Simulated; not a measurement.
# Calculated records

Some values are withheld and marked by numbers in brackets.

## Al-Pd cuboctahedron of 55 atoms (core-shell) in motion

The cell holds 55 atoms: 44 Al and 11 Pd. Cell: a = 17.100 Å, b = 17.100 Å, c = 17.100 Å, α = 90.0°, β = 90.0°, γ = 90.0°. It derives from Al (fcc) and Pd. truncated octahedron of 55 atoms at a = 4.05 A, 9 A of vacuum, the 11 innermost atoms Pd; not relaxed, displaced by a Gaussian of 0.02 A. Regions: shell, 44 atoms (44 Al); core, 11 atoms (11 Pd). Vacuum lies along a, b and c.

```
method                                                       : Kohn-Sham DFT, PBE, PAW (set soft_2), plane waves
program                                                      : unnamed code
settings of one run                                          : cutoff 420 eV, 1×1×1 k-mesh, Fermi-Dirac occupations, smearing width 0.1 eV, threads 4, repeats 1×1×1
cost                                                         : 3 runs, 24 min in all on 4 threads of Arm Neoverse V2, shared host (the runs of this entry)
notes                                                        : The program’s warnings: xc potential rough in thin density. The run spans 0.18 ps, too short for its means to be equilibrium values. Levels near the Fermi energy are neither full nor empty under the smearing, so no gap is quoted. The main run has no spin polarisation, so any moments at edges, vacancies or dangling bonds can’t form in it.
mean temperature, second half                                : [1]
temperature swing, second half                               : 42.92 K
slope of the conserved energy against time, by least squares : -0.2268 meV/atom/ps
free energy per atom                                         : -1824.2020 eV/atom
r.m.s. force component                                       : 0.3478 eV/Å
wall time of the 3 DFT runs                                  : 24 min
```

Q: Give the missing entries.

[1] mean temperature, second half (Al-Pd cuboctahedron of 55 atoms (core-shell)): 434.3 K. Over the second half of 176 fs the temperature averages 434 K, falling from about 485 to 400 K (means over the first and last quarter of that half). The conserved energy stays within 0.071 meV/atom, peak to peak.

[Logs are printed without paths, hosts, clocks, repeated set-up lines and the standing remarks that a program may print on its own settings, such as how far it seeks lower states.]

[Hosts, paths, dates, database ids (printed as entryN), source tags and the programs' standing remarks are cut or masked in the printed files.]
